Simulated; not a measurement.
# CsH (model cell, started as NiAs type): phonon inputs changed, part 2 of 2

Wanted: the effect of changed and faulty phonon settings on CsH (model cell, started as NiAs type).

DFT PBEsol, scalar-relativistic, plane waves, PAW.

So far. Step 2 (Modes at Γ): Before it was imposed, the acoustic sum rule was missed by 1.7e-5 eV/Å² and the charge sum rule by 0.0013 e. Small misses are needed for a sound result but don't prove that mesh and cutoff are converged. The lowest optical mode is real, 27.5 cm⁻¹. Step 3 (Response at finite wavevector): Symmetry leaves 2 wavevectors to solve. The lowest mode among them, the acoustic zeros apart, lies at Γ and is real, 27.5 cm⁻¹.

The structure was built from a prototype and need not be the compound's stable phase.

**4. Test: Raman by displacements**

The change under test: Raman by displacements. Against the base run the input also has its own field response in place of the typed tensors and a cap on SCF iterations.

Contents of input.yaml:

```yaml
crystal:
  lattice:
    - [4.2834121956, -2.9361e-06, 0.0]
    - [-2.1417035551, 3.7095452443, 0.0]
    - [0.0, 0.0, 7.685559939]
  atoms:
    - { symbol: Cs, position: [0.0, 0.0, 0.0] }
    - { symbol: Cs, position: [0.0, 0.0, 0.5] }
    - { symbol: H, position: [0.3333333333, 0.6666666667, 0.25] }
    - { symbol: H, position: [0.6666666667, 0.3333333333, 0.75] }
kpoints:
  mp_grid: { grid: [6, 6, 4] }
hamiltonian:
  xc: pbesol
scf:
  occupations: { method: fixed }
  max_iter: 70
output:
  eigenvalues: true
phonons:
  method: fd
  dielectric: true
  rigid_motions: translations
  supercell: [1, 1, 1]
  raman: true
```

Run with:

```sh
$ dft run input.yaml --threads 4 --pin off --max-ram 7168MiB --backend cpu --events-out ev --progress --plain --runs-dir out
```

Numbers of over 12 decimals in the logs are rounded to 6 here.

Output:

```text
Error: invalid value for `phonons.raman`: set with method: fd — Raman tensors are formed of the response to a field inside a basis, which finite displacements do not solve; remove raman or use method: dfpt
```

The job ended after 0.01 s (4 threads of Arm Neoverse V1, shared host; peak memory 0.12 GiB).

The program refused the input before any cycle.

The program's message: “Error: invalid value for `phonons.raman`: set with method: fd — Raman tensors are formed of the response to a field inside a basis, which finite displacements do not solve; remove raman or use method: …”

The fault put into the input: Raman tensors asked of finite displacements.

**5. Test: SCF threshold 1e-07 eV**

The change under test: SCF threshold 1e-07 eV. Left out, the threshold of a response run is 1e-10 eV or tighter, since second derivatives need a tighter ground state than energies do; the typed value is looser. Against the base run the input also has its own field response in place of the typed tensors.

input.yaml, the sections that differ from step 4:

```yaml
scf:
  occupations: { method: fixed }
  convergence: { dr2_threshold: 1.0e-07 }
phonons:
  method: dfpt
  dielectric: true
  rigid_motions: translations
  qmesh: [2, 2, 1]
  temperatures: { t_max: 1000, t_step: 50 }
  qpath:
    path:
      - [[0.0, 0.0, 0.0], [0.5, 0.0, 0.0], [0.33333333, 0.33333333, 0.0], [0.0, 0.0, 0.0], [0.0, 0.0, 0.5], [0.5, 0.0, 0.5], [0.33333333, 0.33333333, 0.5], [0.0, 0.0, 0.5]]
      - [[0.5, 0.0, 0.5], [0.5, 0.0, 0.0]]
      - [[0.33333333, 0.33333333, 0.5], [0.33333333, 0.33333333, 0.0]]
    npoints: 10
# crystal, kpoints, hamiltonian, output: as in step 4
```

Output:

```text
[...]
Crystal: 4 atoms, lattice volume = 122.120 Å³
Basis set: ecut = 420 eV, 2383 PW (Γ), exchange–correlation on 60×60×108 points (8 copies of the dense FFT grid, shifted against one another)
Bands: 14, of which v1, the nominal top of the filled ones, is band 10 counted from 1 (9 counted from 0)
Symmetry: 24 space group operations
k-points: 47 of 144 (irreducible under 2 space group operations, time reversal used)
[...]
SCF iter   1: F=—  HF=-11203.501079 eV  |F-HF|=—  |Δ(HF+E_count)|=         —  Δρ=4.68e-3  dr2=2.92e-2  ethr=1.77e-3  ⟨swp⟩=4.4  Hψ=3241  notcnv=0  defer=89
[...]
SCF iter   6: F=-11203.492326 eV  HF=-11203.492326 eV  |F-HF|=8.87e-9  |Δ(HF+E_count)|=   5.84e-7  Δρ=2.25e-6  dr2=8.83e-9  ethr=5.00e-10  ⟨swp⟩=12.3  Hψ=5660  notcnv=0
SCF 1 converged in 6 iterations: F = -11203.492326 eV  dr2 = 8.83e-9
[...]
Bands: 11, of which v1, the nominal top of the filled ones, is band 10 counted from 1 (9 counted from 0)
k-points: 24 of 144 (irreducible under 8 space group operations)
[...]
Eigensolver: Dense (24 Hₖ)
SCF iter   1: F=—  HF=-11203.490838 eV  |F-HF|=—  |Δ(HF+E_count)|=         —  Δρ=1.07e-4  dr2=3.74e-6  ethr=1.00e-1
[...]
SCF iter   3: F=-11203.490841 eV  HF=-11203.490841 eV  |F-HF|=2.42e-8  |Δ(HF+E_count)|=   9.34e-7  Δρ=5.26e-6  dr2=2.83e-8  ethr=4.83e-9
SCF 1 converged in 3 iterations: F = -11203.490841 eV  dr2 = 2.83e-8
[...]
SCF converged after 6 iterations
Free energy (F): -11203.492326 eV
[...]
Internal energy: -11203.492326 eV  (E = F + TS)
E sigma→0 (E₀):  -11203.492326 eV
Fermi energy:    3.700632 eV
[...]
--- Band table (eV; the first three rows and the last of 47) ---
  k-point 0: bands = [... 6 lower, -4.1309, -4.0071, 1.8147, 3.5595, 6.1339, 7.1204, 8.5574, 8.5574]
  k-point 1: bands = [... 6 lower, -4.1540, -4.1540, 2.0611, 3.2422, 6.5174, 7.3076, 8.6664, 8.6664]
  k-point 2: bands = [... 6 lower, -4.2089, -4.2089, 2.6264, 2.6264, 7.1851, 7.1851, 8.9652, 8.9652]
  k-point 46: bands = [... 6 lower, -4.4757, -4.1201, 2.7422, 3.2802, 6.4433, 7.2557, 8.0200, 8.1894]
[...]
ASR residual: 2.283e-3 → 0.000e0 eV/Å²; symmetrization residual: 4.951e-6 eV/Å²
  ASR residual per site (eV/Å²): 2.28e-3 2.28e-3 5.17e-4 5.17e-4
[...]
ε∞ (high-frequency dielectric tensor):
        3.260680     0.000000     0.000000
        0.000000     3.260680     0.000000
        0.000000     0.000000     3.388961
  ε⁰ (static dielectric tensor: ions relaxed, cell fixed):
       10.311921     0.000000    -0.000000
        0.000000    10.311921     0.000000
       -0.000000     0.000000     9.491955
  ε⁰ − ε∞ (ionic part):
        7.051241     0.000000    -0.000000
        0.000000     7.051241     0.000000
       -0.000000     0.000000     6.102995
[...]
Born effective charges Z* (e; rows j = field, columns β = displacement):
    site 0:
         1.11238    0.00000   -0.00000
         0.00000    1.11238    0.00000
        -0.00000   -0.00000    1.16049
    site 1:
         1.11238    0.00000    0.00000
         0.00000    1.11238   -0.00000
         0.00000    0.00000    1.16049
    site 2:
        -1.11238   -0.00000    0.00000
        -0.00000   -1.11238    0.00000
         0.00000    0.00000   -1.16049
    site 3:
        -1.11238   -0.00000    0.00000
        -0.00000   -1.11238    0.00000
         0.00000    0.00000   -1.16049
  Z* charge neutrality: 1.462e-3 e pre-enforcement
  solved inside a basis spanned on kpoints, on 6×6×4 k-points, its susceptibility summed on 10×10×4: ε∞ is read to err by 9.9e-3, Z* by 2.0e-2 e (field_mesh: kpoints solves on kpoints); Z* is corrected for what the basis lacks
  optical modes at Γ without the LO–TO term, one row a degenerate level:
      ω (cm⁻¹)  modes    IR ((D/Å)²/amu)
         27.46      2             0.0000
         81.12      1             0.0000
        375.98      2           114.1431
        421.61      1            62.1148
        473.05      2             0.0000
        715.03      1             0.0000
  optical modes at Γ + LO–TO along q̂ = [1.0000, 0.0000, 0.0000]:
      ω (cm⁻¹)  modes    IR ((D/Å)²/amu)
         27.46      2             0.0000
         81.12      1             0.0000
        375.98      1            57.0715
        421.61      1            62.1148
        473.05      2             0.0000
        668.62      1            57.0715
        715.03      1             0.0000
  optical modes at Γ + LO–TO along q̂ = [0.0000, 1.0000, 0.0000]:
      ω (cm⁻¹)  modes    IR ((D/Å)²/amu)
         27.46      2             0.0000
         81.12      1             0.0000
        375.98      1            57.0715
        421.61      1            62.1148
        473.05      2             0.0000
        668.62      1            57.0715
        715.03      1             0.0000
  optical modes at Γ + LO–TO along q̂ = [0.0000, 0.0000, 1.0000]:
      ω (cm⁻¹)  modes    IR ((D/Å)²/amu)
         27.46      2             0.0000
         81.12      1             0.0000
        375.98      2           114.1431
        473.05      2             0.0000
        705.60      1            62.1148
        715.03      1             0.0000
--- Phonons (arbitrary-q DFPT): 2 irreducible q on the 2×2×1 mesh ---
[...]
interpolated dispersion: 94 rows × 12 modes
[...]
```

Run time: 44 s. Hardware: 4 threads; peak memory 0.75 GiB.

Numbers from this step:

```yaml
sum_rule_residual_before_enforcement: 0.002283 eV/Å²
miss_of_the_charge_sum_rule: 0.001462 e
estimated_error_of_the_dielectric_tensor: 0.009940
estimated_error_of_the_born_charges: 0.01969 e
mean_high_frequency_dielectric_constant: 3.303
largest_born_charge_third_of_the_trace: 1.128 e
```

Frequencies (cm⁻¹) solved at each irreducible wavevector; negative means imaginary. Frequencies by wavevector, by row:

```tsv
q in reciprocal lattice units	star	mode 1	mode 2	mode 3	mode 4	mode 10	mode 11	mode 12
0 0 0	1	0	0	0	27.5	473.1	473.1	715
0 -0.5 0	3	28.4	29.5	34.5	51.9	482.2	541.5	669.2
```

Without the LO-TO term. Patterns of degenerate modes are one choice out of their space. Modes at Γ, with each element's share of the kinetic energy:

```tsv
mode	frequency (cm⁻¹)	symmetry	Cs %	H %
1	0.0	acoustic	99	1
2	0.0	acoustic	99	1
3	0.0	acoustic	99	1
4	27.5	E2u	100	0
5	27.5	E2u	100	0
6	81.1	B2u	100	0
7	376.0	E1u	1	99
8	376.0	E1u	1	99
9	421.6	A2u	1	99
10	473.1	E2g	0	100
11	473.1	E2g	0	100
12	715.0	B1g	0	100
```

With SCF threshold 1e-07 eV the modes on the same q mesh, paired by rank, move by less than 0.1 cm⁻¹.

**6. Test: Gaussian smearing 0.01 eV**

The change under test: Gaussian smearing 0.01 eV. Smearing changes how the states near the Fermi level or the gap screen a displacement. Against the base run the input also has no typed dielectric and Born tensors.

Edit input.yaml of step 5 so:

```diff
@@ -15,4 +15,3 @@
 scf:
-  occupations: { method: fixed }
-  convergence: { dr2_threshold: 1.0e-07 }
+  occupations: { method: gaussian, width: 0.01 }
 output:
@@ -21,4 +20,2 @@
   method: dfpt
-  dielectric: true
-  rigid_motions: translations
   qmesh: [2, 2, 1]
```

Output:

```text
[...]
Crystal: 4 atoms, lattice volume = 122.120 Å³
Basis set: ecut = 420 eV, 2383 PW (Γ), exchange–correlation on 60×60×108 points (8 copies of the dense FFT grid, shifted against one another)
Bands: 14, of which v1, the nominal top of the filled ones, is band 10 counted from 1 (9 counted from 0)
Symmetry: 24 space group operations
k-points: 21 of 144
[...]
SCF iter   1: F=—  HF=-11203.501051 eV  |F-HF|=—  |Δ(HF+E_count)|=         —  Δρ=4.68e-3  dr2=2.92e-2  ethr=1.77e-3  ⟨swp⟩=6.6  Hψ=1863  notcnv=0
[...]
SCF iter   8: F=-11203.492326 eV  HF=-11203.492326 eV  |F-HF|=0.00e0  |Δ(HF+E_count)|=  3.20e-10  Δρ=4.11e-8  dr2=1.40e-12  ethr=1.00e-12  ⟨swp⟩=4.0  Hψ=1494  notcnv=0
SCF 1 converged in 8 iterations: F = -11203.492326 eV  dr2 = 1.40e-12
[...]
SCF converged after 8 iterations
Free energy (F): -11203.492326 eV
[...]
Internal energy: -11203.492326 eV  (E = F + TS)
E sigma→0 (E₀):  -11203.492326 eV
Fermi energy:    4.701224 eV
[...]
--- Band table (eV; the first three rows and the last of 21) ---
  k-point 0: bands = [... 6 lower, -4.1308, -4.0070, 1.8147, 3.5595, 6.1339, 7.1204, 8.5574, 8.5574]
  k-point 1: bands = [... 6 lower, -4.1539, -4.1539, 2.0611, 3.2422, 6.5174, 7.3076, 8.6664, 8.6664]
  k-point 2: bands = [... 6 lower, -4.2089, -4.2089, 2.6263, 2.6263, 7.1851, 7.1851, 8.9653, 8.9653]
  k-point 20: bands = [... 6 lower, -4.5828, -4.5828, 3.0804, 3.0804, 7.0167, 7.0167, 8.9183, 8.9183]
[...]
ASR residual: 1.543e-5 → 0.000e0 eV/Å²; symmetrization residual: 1.302e-6 eV/Å²
  ASR residual per site (eV/Å²): 1.36e-5 1.36e-5 1.54e-5 1.54e-5
[...]
--- Phonons (arbitrary-q DFPT): 2 irreducible q on the 2×2×1 mesh ---
[...]
interpolated dispersion: 93 rows × 12 modes
[...]
```

Elapsed: 27 s, on 4 threads; peak memory 0.73 GiB.

This step gave:

```yaml
sum_rule_residual_before_enforcement: 1.54e-5 eV/Å²
```

Frequencies (cm⁻¹) solved at each irreducible wavevector; negative means imaginary. Frequencies by wavevector, by row:

```tsv
q in reciprocal lattice units	star	mode 1	mode 2	mode 3	mode 4	mode 10	mode 11	mode 12
0 0 0	1	0	0	0	27.5	473	473	715
0 -0.5 0	3	28.4	29.5	34.5	51.9	482.2	541.5	669.2
```

Without the LO-TO term. Patterns of degenerate modes are one choice out of their space. The modes at Γ (shares of kinetic energy by element, %):

```tsv
mode	frequency (cm⁻¹)	symmetry	Cs %	H %
1	0.0	acoustic	99	1
2	0.0	acoustic	99	1
3	0.0	acoustic	99	1
4	27.5	E2u	100	0
5	27.5	E2u	100	0
6	81.1	B2u	100	0
7	376.0	E1u	1	99
8	376.0	E1u	1	99
9	421.6	A2u	1	99
10	473.0	E2g	0	100
11	473.0	E2g	0	100
12	715.0	B1g	0	100
```

With Gaussian smearing 0.01 eV the modes on the same q mesh, paired by rank, move by less than 0.1 cm⁻¹. The gap is many times the width, so the smearing changes the occupations by next to nothing.

**7. What came out**

| Item | Value |
| --- | --- |
| highest optical mode at the zone centre (no LO-TO term), base | 715 cm⁻¹ |
| lowest optical zone-centre mode, base | 27.5 cm⁻¹ |
| highest optical mode at the zone centre (no LO-TO term), SCF threshold 1e-07 eV | 715 cm⁻¹ |
| lowest optical zone-centre mode, SCF threshold 1e-07 eV | 27.5 cm⁻¹ |
| highest optical mode at the zone centre (no LO-TO term), Gaussian smearing 0.01 eV | 715 cm⁻¹ |
| lowest optical zone-centre mode, Gaussian smearing 0.01 eV | 27.5 cm⁻¹ |

**Reading.** With Raman by displacements the run was refused at the start: Raman tensors asked of finite displacements. With SCF threshold 1e-07 eV the modes on the same q mesh, paired by rank, move by less than 0.1 cm⁻¹. With Gaussian smearing 0.01 eV the modes on the same q mesh, paired by rank, move by less than 0.1 cm⁻¹. The gap is many times the width, so the smearing changes the occupations by next to nothing. The q mesh is too sparse to interpolate, so only the solved wavevectors are given. The program warns that the interpolation holds no quadrupole term, so branches close to Γ can be off in this crystal. Spin-orbit coupling is left out, which can matter for the heavy elements here. The starting cell was built on a prototype and not taken from a measurement, so the phase need not exist. These are harmonic frequencies at zero temperature: anharmonic shifts, linewidths and thermal expansion are left out.

[Logs are printed without paths, hosts, clocks, repeated set-up lines and the standing remarks that a program may print on its own settings, such as how far it seeks lower states.]

[Hosts, paths, dates, database ids (printed as entryN), source tags and the programs' standing remarks are cut or masked in the printed files.]
